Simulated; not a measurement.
# From HSE06 to G0W0: Ge3H (hydrogen-terminated (111) film, 6 layers), part 2 of 2

Wanted: the gap of Ge3H (hydrogen-terminated (111) film, 6 layers) with a many-body correction, and the time that it takes.

HSE06, then G0W0 on it, plane waves, PAW. Known limits of the many-body steps: finite bands, screening cutoff and k mesh; no spin-orbit coupling in G0W0.

So far. Step 2 (HSE06 levels on the mesh and at listed points): Over mesh and listed points the gap is 1.192 eV, direct, at k = Γ.

In doubt: masses and optical values from hybrid runs of this build are listed as unsure, which bears on the screening that GW takes from such a start.

## 3. The quasiparticle correction

G0W0 replaces the xc potential by a self-energy built once from the orbitals of the start. Levels are corrected in the window of bands that the input names, at points of the mesh.

This step: G0W0 on HSE06, plane waves, PAW; PAW set soft_1.

input.yaml

```yaml
crystal:
  lattice:
    - [4.000810168, 0.0, 0.0]
    - [-2.000405084, 3.4648032412, 0.0]
    - [0.0, 0.0, 43.9]
  atoms:
    - { symbol: Ge, position: [0.3333333333, 0.6666666667, 0.4172375735] }
    - { symbol: Ge, position: [0.0, 0.0, 0.4350418714] }
    - { symbol: Ge, position: [0.0, 0.0, 0.4906877704] }
    - { symbol: Ge, position: [0.6666666667, 0.3333333333, 0.5093122296] }
    - { symbol: Ge, position: [0.6666666667, 0.3333333333, 0.5649581286] }
    - { symbol: Ge, position: [0.3333333333, 0.6666666667, 0.5827624265] }
    - { symbol: H, position: [0.3333333333, 0.6666666667, 0.3818705692] }
    - { symbol: H, position: [0.3333333333, 0.6666666667, 0.6181294308] }
  periodic: [true, true, false]
kpoints:
  mp_grid: { grid: [6, 6, 1] }
hamiltonian:
  xc: hse06
  pseudopotentials: { kind: paw, paw: { folder: soft_1 } }
scf:
  occupations: { method: fixed }
gw:
  n_empty_bands: 417
  ecut_chi: 45
  qp_bands: [v2, c2]
  qp_kpoints: band_edges
  screening: { model: contour_deformation }
```

Command:

```bash
> dft run input.yaml --threads 3 --pin off --max-ram 92160MiB --backend cuda --events-out ev --progress --plain --runs-dir out --devices 1 --max-vram 13GiB
```

Numbers of over 12 decimals in the logs are rounded to 6 here.

The log of the run:

```text
GPUs: using 1 of 1 available (devices: 1).
[...]
GPU FFT provider: cuFFT
GPU libraries: cuBLAS 13.8.2, cuFFT 12.4.0, cuSOLVER 12.3.4
Crystal: 8 atoms, lattice volume = 608.543 Å³
Basis set: ecut = 420 eV, 11979 PW (Γ)
Bands: 52, of which v1, the nominal top of the filled ones, is band 43 counted from 1 (42 counted from 0)
Symmetry: 12 space group operations
[...]
k-points: 7 of 36
[...]
GPU buffer pool allocated for 218700 grid points (all kernels)
[...]
SCF iter   7: F=-25801.074501 eV  HF=-25801.074502 eV  |F-HF|=8.93e-7  |Δ(HF+E_count)|=   8.61e-7  Δρ=3.26e-5  dr2=3.23e-6  ethr=6.62e-8  ⟨swp⟩=4.0  Hψ=977  notcnv=0
SCF 1 stopped early in 7 iterations: F = -25801.074501 eV  dr2 = 3.23e-6
[...]
GPU FFT provider: cuFFT
GPU libraries: cuBLAS 13.8.2, cuFFT 12.4.0, cuSOLVER 12.3.4
[...]
GPU buffer pool allocated for 218700 grid points (all kernels)
[...]
Frozen-core exchange: fock
SCF iter   1: F=—  HF=-25806.545457 eV  |F-HF|=—  |Δ(HF+E_count)|=         —  Δρ=4.40e-3  dr2=3.91e-2  ethr=3.76e-8  ⟨swp⟩=14.7  Hψ=2643  notcnv=0
[...]
SCF iter   6: F=-25806.521530 eV  HF=-25806.521540 eV  |F-HF|=9.61e-6  |Δ(HF+E_count)|=   4.18e-4  Δρ=5.47e-5  dr2=9.18e-6  ethr=3.94e-9  ⟨swp⟩=7.6  Hψ=1657  notcnv=0  defer=7
SCF 2 stopped early in 6 iterations: F = -25806.521530 eV  dr2 = 9.18e-6
hybrid outer 1: dexx = +3.235e-2 eV, tail = 2.26e-4 eV
GPU FFT provider: cuFFT
GPU libraries: cuBLAS 13.8.2, cuFFT 12.4.0, cuSOLVER 12.3.4
GPU buffer pool allocated for 218700 grid points (all kernels)
[...]
Frozen-core exchange: fock
SCF iter   1: F=—  HF=-25806.522526 eV  |F-HF|=—  |Δ(HF+E_count)|=         —  Δρ=4.23e-5  dr2=5.08e-6  ethr=1.31e-6  ⟨swp⟩=3.6  Hψ=847  notcnv=0
[...]
SCF iter   3: F=-25806.522529 eV  HF=-25806.522529 eV  |F-HF|=5.89e-8  |Δ(HF+E_count)|=   2.07e-6  Δρ=4.15e-6  dr2=7.69e-8  ethr=3.39e-10  ⟨swp⟩=6.0  Hψ=1365  notcnv=0  defer=3
SCF 3 converged in 3 iterations: F = -25806.522529 eV  dr2 = 7.69e-8
[...]
NSCF: frozen V_eff on 7 k-points
Exchange-term sweep: 0 of 7 (spin, k) points
Exchange-term sweep: 1 of 7 (spin, k) points
Exchange-term sweep: 2 of 7 (spin, k) points
Exchange-term sweep: 3 of 7 (spin, k) points
Exchange-term sweep: 4 of 7 (spin, k) points
Exchange-term sweep: 5 of 7 (spin, k) points
Exchange-term sweep: 6 of 7 (spin, k) points
Exchange-term sweep: 7 of 7 (spin, k) points
G₀W₀ screening: q 1/7
[... further progress lines ...]
[...]
Free energy (F): -25806.522529 eV
Frozen-core exchange: fock
[...]
Internal energy: -25806.522529 eV  (E = F + TS)
E sigma→0 (E₀):  -25806.522529 eV
Fermi energy:    -4.756990 eV
[...]
--- Band table (eV; the first three rows and the last of 7) ---
  k-point 0: bands = [... 39 lower, -5.3651, -5.3651, -4.7570, -4.7570, -3.5650, -3.1836, -3.0426, -1.1495]
  k-point 1: bands = [... 39 lower, -6.4863, -6.0643, -5.9268, -5.2443, -2.2131, -2.1738, -2.0230, -1.0797]
  k-point 2: bands = [... 39 lower, -7.3277, -6.7363, -6.5919, -6.0153, -2.9250, -2.6593, -2.3697, -1.4444]
  k-point 6: bands = [... 39 lower, -8.9355, -8.2344, -7.3098, -7.3098, -1.5728, -1.5728, -1.4540, 0.4812]
  the weakly bound empty levels are not read free of the cell's end (exact_exchange)
  guard bands above this table: 5 of the run's 52 bands. The solve was not asked for them (output.publish_guard_bands: true or output.eigenvalues: true publishes all)
--- G₀W₀: contour deformation, 6 samples at zero and on the imaginary axis and 2 off it, 36 q-points, 417 empty bands' worth ---
  eigenvalues of the whole cell's RPA ε∞ on this k-mesh (on a slab, of 1 + 4πα/V) = 1.2138, 4.4680, 4.4680; static W/v taken at q = 0 is 0.412428
  gw.qp_kpoints: band_edges: 5 of 7 stored k-points solved, in 1 pass; an edge of the gap read off the rows below is read off those points alone
    valence top: of the k-points left out ik 4 came nearest to being solved in a further pass, in band 43 (counted from 1, as in the quasiparticle table): it holds the edge there only if its correction is more favourable than any solved in that band by at least 1.334 eV; those differ by 0.058 eV
    conduction bottom: of the k-points left out ik 5 came nearest to being solved in a further pass, in band 44 (counted from 1, as in the quasiparticle table): it holds the edge there only if its correction is more favourable than any solved in that band by at least 1.260 eV; those differ by 0.280 eV
    ik  band        ε_KS         Σx   Σc(E_QP)       V_xc       Z   E_QP_lin       E_QP  E_QP is
     0    42     -4.7570   -15.3511     1.0067   -14.4432  0.7752    -4.6583    -4.6581  root
     0    43     -4.7570   -15.3511     1.0067   -14.4432  0.7752    -4.6583    -4.6581  root
     0    44     -3.5650    -9.8431    -2.9721   -13.3382  0.7789    -3.0351    -3.0419  root
     0    45     -3.1836    -9.8520    -2.9885   -13.4002  0.7764    -2.6158    -2.6239  root
     1    42     -5.9268   -15.1378     1.3155   -13.8710  0.7648    -5.8782    -5.8781  root
     1    43     -5.2443   -15.2221     1.1173   -14.1930  0.7718    -5.1562    -5.1560  root
     1    44     -2.2131    -8.5334    -3.1918   -12.1654  0.7771    -1.7680    -1.7729  root
     1    45     -2.1738    -8.5525    -3.2522   -12.1986  0.7734    -1.7760    -1.7799  root
     2    42     -6.5919   -15.0629     1.5425   -13.5624  0.7619    -6.5500    -6.5499  root
     2    43     -6.0153   -15.1635     1.3649   -13.8736  0.7656    -5.9405    -5.9403  root
     2    44     -2.9250    -7.3320    -3.1823   -10.7573  0.7793    -2.6807    -2.6821  root
     2    45     -2.6593    -8.8860    -3.1096   -12.4438  0.7777    -2.2061    -2.2110  root
     3    42     -6.9278   -15.1281     1.6763   -13.4873  0.7585    -6.8923    -6.8923  root
     3    43     -6.3281   -15.1686     1.4724   -13.7702  0.7629    -6.2543    -6.2542  root
     3    44     -3.0584    -7.3810    -3.2027   -10.8307  0.7793    -2.8100    -2.8114  root
     3    45     -2.8356    -8.9645    -3.1167   -12.5127  0.7781    -2.3996    -2.4041  root
     6    42     -7.3098   -14.8187     1.7199   -13.1402  0.7540    -7.2685    -7.2684  root
     6    43     -7.3098   -14.8187     1.7199   -13.1402  0.7540    -7.2685    -7.2684  root
     6    44     -1.5728    -7.0693    -3.4542   -10.7992  0.7754    -1.2952    -1.2971  root
     6    45     -1.5728    -7.0693    -3.4542   -10.7992  0.7754    -1.2952    -1.2971  root
```

The job ended after 2.2 min (1 × NVIDIA H100 80GB HBM3 (shared by 6 runs) with 3 threads of AMD EPYC 7R13 (Zen 3), shared host; peak memory 3.1 GiB; 2.6 min of CPU time).

Numbers from this step:

| Property | Result |
| --- | --- |
| bands summed | 460 |
| plane waves in the screening matrix | 409 |
| q-points in the mesh | 36 |
| G0W0 gap over the corrected points | 1.616 eV |
| k of the valence top | 0, 0, 0 |
| k of the conduction bottom | 0, 0, 0 |
| starting gap on the mesh | 1.192 eV |
| Z at the valence top | 0.7752 |
| Z at the conduction bottom | 0.7789 |
| least direct G0W0 gap over the corrected points | 1.616 eV |

Over 5 of 7 irreducible mesh points the G0W0 gap is 1.616 eV, direct, at k = Γ. The HSE06 gap of this run on the mesh is 1.192 eV. The two states that bound the G0W0 gap lie that far apart at the start, so the correction of the gap is 1.616 − 1.192 = +0.424 eV.

Labels follow the order of the start: v1 is the top filled band, c1 the lowest empty one; levels that stay degenerate share a row, the window can cut a multiplet, doubted levels are not marked in this list, bands outside the window were not corrected, and the list may be a part of the corrected levels. Levels before and after the correction, in eV, zero at the valence-band top of each column:

```tsv
	conduction bottom	valence top
HSE06	1.19	0.00
G0W0	1.62	0.00
```

```tsv
	level	occupation	energy (eV)
HSE06	Γ v2-v1	2	0.000
HSE06	Γ c1	0	1.192
HSE06	Γ c2	0	1.573
G0W0	Γ v2-v1	2	0.000
G0W0	Γ c1	0	1.616
G0W0	Γ c2	0	2.034
```

The parts of the quasiparticle energy for the two states that bound the G0W0 gap, in eV on the run's own scale (QP = start + Σx + Σc − Vxc, with Σc at the quasiparticle energy):

```tsv
edge	k	band	start	Σx	Σc	Vxc	Z	QP
valence top	Γ	42	−4.757	−15.351	1.007	−14.443	0.775	−4.658
conduction bottom	Γ	44	−3.565	−9.843	−2.972	−13.338	0.779	−3.042
```

For a hybrid start, Vxc holds its share of exact exchange.

## 4. The runs together

Each gap is the least one over the points named; times are wall times on shared hosts, not benchmarks. A G0W0 time includes the run's own self-consistent start. Runs with listed points see these and the mesh alone, so an edge that moves elsewhere is missed.

```tsv
level	mesh	files, cutoff	bands summed, screening	points	gap (eV)	valence top	conduction bottom	least direct gap (eV)	time
HSE06	6×6×1	soft_1 PAW, 420 eV	-	mesh and listed points	1.192	Γ	Γ	1.192	53 s
G0W0@HSE06	6×6×1	soft_1 PAW, 420 eV	460, 45 eV	5 of 7 irreducible mesh points	1.616	Γ	Γ	1.616	2.2 min
```

## 5. Outcome

```
HSE06 gap over mesh and listed points              : 1.192 eV, direct, at k = Γ
G0W0@HSE06 gap over 5 of 7 irreducible mesh points : 1.616 eV, direct, at k = Γ
GW settings                                        : 6×6×1 mesh, 417 empty bands, screening to 45 eV, PAW set soft_1 files
known limits                                       : finite bands, screening cutoff and k mesh; no spin-orbit coupling in G0W0
```

Over 5 of 7 irreducible mesh points the G0W0 gap is 1.616 eV, direct, at k = Γ. The HSE06 gap of this run on the mesh is 1.192 eV. The two states that bound the G0W0 gap lie that far apart at the start, so the correction of the gap is 1.616 − 1.192 = +0.424 eV. The valence state moves by −4.658 − (−4.757) = +0.099 eV and the conduction state by −3.042 − (−3.565) = +0.523 eV, on the run's own scale; how far single levels stand from their limit in bands is not shown. Both edges that HSE06 shows over mesh and listed points lie at k points where levels were corrected. Levels at other points were not corrected, so a lower G0W0 gap elsewhere in the zone is not ruled out. No second run with other bands and screening cutoff is shown, so the distance to the basis limit is not known. On another start, G0W0@PBEsol runs of this series (6×6×1 mesh, soft_1 PAW; not shown as steps) give 1.069 eV with 405 bands and 41 eV and 1.154 eV with 940 bands and 75 eV. G0W0 on other starts in this series, not shown as steps and not all at these settings: 1.069 eV on PBEsol (6×6×1, soft_1 PAW, 405 bands, 41 eV). Two runs of this series at another level, not shown as steps, test spin-orbit coupling. PBEsol+SOC against PBEsol: 0.382 − 0.478 = −0.096 eV, with the same mesh, set of files (read in its fully relativistic form for the spin-orbit run) and cutoff, and both edges at the same k points. The spin-orbit run sees mesh and listed points alone, so its gap is an upper bound: the coupling can move an edge off these points, and the change over the zone, its sign included where it is small, is not known. What spin-orbit coupling does to the G0W0 levels was not computed, so no sum with the G0W0 gap is formed. The G0W0 runs are scalar-relativistic. No pair of G0W0 runs that differ in the mesh alone is shown (6×6×1 is a supercell whose nearest images lie 24 Å apart), so the error from the mesh is not known here. G0W0 is shown with one set of atomic data (soft_1 PAW), so the error from the files is not known here.

[Paths, hosts, dates, memory and timing lines, banners, echoed tables and standing remarks are left out of the program output.]

[Logs are printed without paths, hosts, clocks, repeated set-up lines and the standing remarks that a program may print on its own settings, such as how far it seeks lower states.]

[Runs of the session that timed out or met a known fault of the program may be left out.]

[Cells called generated may have been cut or substituted from an entry of the Crystallography Open Database or the Materials Project.]

[Hosts, paths, dates, database ids (printed as entryN), source tags and the programs' standing remarks are cut or masked in the printed files.]
